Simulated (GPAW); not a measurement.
Computed results, one entry a study. Some values are withheld and marked by numbers in brackets.

## Screening of a field by 1T-IrO2 monolayer

The cell holds 3 atoms: 2 O and 1 Ir. Cell: a = 3.108 Å, b = 3.108 Å, c = 17.838 Å, α = 90.0°, β = 90.0°, γ = 120.0°. Vacuum lies along c.

```xyz
3
Lattice="3.1076 0.0000 0.0000 -1.5538 2.6912 0.0000 0.0000 0.0000 17.8378" Properties=species:S:1:pos:R:3
O     1.5538    0.8971    8.0000
Ir    0.0000    0.0000    8.9189
O     0.0000    1.7942    9.8378
```

| Item | Value |
| --- | --- |
| method | GPAW, PAW setups; slab in vacuum (and 2 further levels or steps) |
| program | GPAW 26.7.0 |
| settings of one run | mode pw, cutoff 500 eV, PBE, k mesh (12, 12), fermi-dirac smearing, smearing width 0.05 eV, nbands 160, dipole on, probe 5.8 Å, vac 8 Å |
| cost | 10 runs, 17 min in all on 1 thread of Intel Xeon at 2.60GHz (Ice Lake), shared host (the runs of this entry) |
| notes | This run has no spin polarisation, although Ir can carry a moment. The cell holds an odd number of electrons, so without spin polarisation it must come out metallic and without a moment, whatever its true state. The layer’s cell and atoms come from the relaxation; spin-orbit coupling and temperature are left out. |
| work function, upper and lower face | 6.332 and 6.323 eV |
| dipole along the normal | -3.9e-4 e Å |
| induced dipole per field | [1] |
| out-of-plane polarisability per area, α/(ε0 A) | 2.96 Å |

Q: Give the missing entries.

[1] induced dipole per field (1T-IrO2 monolayer): 0.137 e Å per V/Å. The field induces 0.137 e Å per V/Å, a polarisable thickness α/(ε0 A) of 2.96 Å beside 1.84 Å between the outermost nuclei. A perfect conductor would give the distance between its two image planes; a dielectric of thickness t gives t(1 - 1/ε).

[Logs are printed without paths, hosts, clocks, repeated set-up lines and the standing remarks that a program may print on its own settings, such as how far it seeks lower states.]

[Hosts, paths, dates, database ids (printed as entryN), source tags and the programs' standing remarks are cut or masked in the printed files.]
